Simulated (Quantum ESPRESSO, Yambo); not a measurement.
Planning a run of Yambo 5.3.0 on P (buckled honeycomb monolayer). The input:

```
HF_and_locXC
gw0
dyson
ppa
em1d
rim_cut
rim_w
RandQpts= 3000000
RandGvec= 100 RL
CUTGeo= "slab z"
RandGvecW= 9 RL
EXXRLvcs= 36 Ry
VXCRLvcs= 144 Ry
Chimod= "HARTREE"
% BndsRnXp
 1 | 85 |
%
NGsBlkXp= 9.5 Ry
% LongDrXp
 1 | 1 | 0 |
%
% GbndRnge
 1 | 85 |
%
DysSolver= "n"
ExtendOut
PPAPntXp= 27.21138 eV
% QPkrange
 13 | 13 | 4 | 7 |
 5 | 5 | 4 | 7 |
 1 | 1 | 4 | 7 |
%
GDamping= 1.0 eV
```

```sh
OMP_NUM_THREADS=1 mpirun -n 4 yambo -F gw6.in -J gw6,gw2_W -C gw6 > gw6.log
```

The stored states that it reads are on a 12×12×1 mesh. The cell holds 2 atoms: 2 P. Cell: a = 3.283 Å, b = 3.283 Å, c = 14.000 Å, α = 90.0°, β = 90.0°, γ = 120.0°. Vacuum lies along c.

**Question.** Estimate wall time and host memory on 4 MPI ranks of Arm Neoverse V1, shared host.

It took 5 min; on shared hardware allow 2.5 min to 10 min. Peak host memory was 1.6 GiB.

The screening grows as filled bands × empty bands × pairs of k points, times the square of the screening basis for the matrix.

[Paths, hosts, dates, memory and timing lines, banners, echoed tables and standing remarks are left out of the program output.]

[Logs are printed without paths, hosts, clocks, repeated set-up lines and the standing remarks that a program may print on its own settings, such as how far it seeks lower states.]

[Runs of the session that timed out or met a known fault of the program may be left out.]

[Hosts, paths, dates, database ids (printed as entryN), source tags and the programs' standing remarks are cut or masked in the printed files.]

[This study's Quantum ESPRESSO runs used version 7.5.]
